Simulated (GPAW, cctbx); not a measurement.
# ZrO2 under hydrostatic strain (PBE): the 111 structure factor

Question: how do the X-ray and electron structure factors of 111 follow the lattice constant, and does the bonding part keep its size?

ZrO2 (Fm-3m, 12 atoms in the cube) is run at 7 fixed lattice constants; settings at the smallest: PBE, 600 eV, 8×8×8 k-points, Fermi–Dirac width 0.02 eV. All densities: GPAW, PBE, all-electron density rebuilt from PAW, static atoms, no spin–orbit coupling; “free” means superposed spherical PBE atoms. F and V are absolute values.

```csv
a (Å),d (Å),F free (e),F crystal (e),ΔF (e),V free (V),V crystal (V),Δρ at the bond midpoint (e/Å³)
4.9152,2.8378,129.85,129.85,0.00,9.372,9.371,+0.05
4.9920,2.8821,130.37,130.32,-0.06,9.068,9.085,+0.04
5.0586,2.9206,130.81,130.71,-0.11,8.815,8.847,+0.04
5.1200,2.9560,131.22,131.06,-0.15,8.590,8.636,+0.04
5.1866,2.9945,131.64,131.43,-0.21,8.354,8.415,+0.04
5.3248,3.0743,132.49,132.18,-0.31,7.893,7.983,+0.04
```

**Problem.** Fit |V(111)| of the crystal against a and predict it at a = 5.2531 Å.

Take x = a − 5.1. Least squares by hand for |V| = A + B·x, n = 6: Σx = -0.00280, Σy = 52.3370, Σx² = 0.105964, Σxy = -0.3832. B = (nΣxy − ΣxΣy)/(nΣx² − (Σx)²) = -3.3856, A = (Σy − BΣx)/n = 8.7213. Residuals: +0.024, -0.002, -0.014, -0.018, -0.013, +0.023 V.

At x = 0.1531 the line gives 8.203 V.

A parabola through the same points has an x² coefficient of +0.9813 (r.m.s. residual 0.000, against 0.017 for the line) and gives 8.202 V.

The withheld run gives 8.203 V: the line misses by 0.000 and the parabola by -0.001 V, on a range of 1.388 V across the series. The line's close hit is chance: its residuals are curved and cross zero near this point. Its full row: a (Å) 5.2531, d (Å) 3.0329, F free (e) 132.06, F crystal (e) 131.80, ΔF (e) -0.26, V free (V) 8.128, V crystal (V) 8.203, Δρ at the bond midpoint (e/Å³) +0.04.

|V| falls by 0.173 V, or 2.0 %, for each per cent of expansion. The bonding part ΔF goes from 0.00 e at the smallest cell to -0.31 e at the largest, so it grows as the cell expands. In V it is worth 0.0 to +1.1 %.

Wall times in the study that this comes from, which may hold more runs than are used here (ZrO2), all on 1 thread of Intel Xeon at 2.80GHz (Skylake/Cascade Lake), shared host:

| program | run | level | atoms | k-mesh | cutoff | runs | wall time |
| --- | --- | --- | --- | --- | --- | --- | --- |
| GPAW | SCF and density | PBE | 3 | 8×8×8 | 600 eV | 5 | 19 to 36 s each |
| cctbx | structure factors | – | – | – | – | 7 | 0.81 to 1.1 s each |
| GPAW | SCF and density | PBE | 3 | 7×7×7 | 600 eV | 2 | 23 to 29 s each |

Each time is that of one step. Some steps read the files of earlier runs, which need not all be listed here.

[Logs are printed without paths, hosts, clocks, repeated set-up lines and the standing remarks that a program may print on its own settings, such as how far it seeks lower states.]
